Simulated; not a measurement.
**The 1T-SiO2 bilayer (AA) between two gates**

The cell holds 6 atoms: 4 O and 2 Si. Its edges and angles: a = 2.688 Å, b = 2.688 Å, c = 43.066 Å, α = 90.0°, β = 90.0°, γ = 120.0°. Regions: layer 1: 1T-SiO2, 3 atoms (2 O and 1 Si); layer 2: 1T-SiO2, 3 atoms (2 O and 1 Si). Vacuum lies along c.

```xyz
6
Lattice="2.6876 0.0000 0.0000 -1.3438 2.3275 0.0000 0.0000 0.0000 43.0657" Properties=species:S:1:pos:R:3
O     1.3438    0.7758   18.3000
Si    0.0000    0.0000   19.2176
O     0.0000    1.5517   20.1335
O     1.3438    0.7758   22.9321
Si    0.0000    0.0000   23.8481
O     0.0000    1.5517   24.7657
```

```
method                                         : plane-wave DFT, PBE-D3(BJ), built-in PAW (and 1 further level or step)
program                                        : unnamed code
settings of one run                            : cutoff 420 eV, 66×66×1 k-mesh, Fermi-Dirac occupations, smearing width 0.02585 eV, 2 layers, stack 1T-SiO2 bilayer (AA), gates two, alike, added electrons 0, PAW set soft 2, distance from the layer to a gate 4.5 Å
cost                                           : 12 runs, 29 min in all on 4 threads of Arm Neoverse N1, shared host (the runs of this entry)
notes                                          : The program’s warnings: xc potential rough in thin density.
gap with uncharged gates                       : 6.47 eV
gate voltage at 15×10¹³ holes per cm²          : -8.64 V
gate voltage at 15×10¹³ electrons per cm²      : +8.58 V
total capacitance near 11.5×10¹³ holes per cm² : 4.44 µF/cm²
```

Putting 15×10¹³ holes per cm² on the layer takes -8.64 V on the gates; how far the Fermi level moves against the bands is taken for single layers without spin and with an even electron count alone. Between the first holes and the first electrons the voltage runs over 8.69 V: the drop across the plates for that charge, plus the way of the Fermi level through the region of the 6.47 eV gap. The zero of the voltage lies where the smearing puts the uncharged Fermi level.

[Logs are printed without paths, hosts, clocks, repeated set-up lines and the standing remarks that a program may print on its own settings, such as how far it seeks lower states.]

[Hosts, paths, dates, database ids (printed as entryN), source tags and the programs' standing remarks are cut or masked in the printed files.]

[Maps of the electrostatic potential energy from the program leave out the sawtooth potential of an applied field or a dipole correction, so their vacuum need not be flat; planar profiles and work functions include it.]
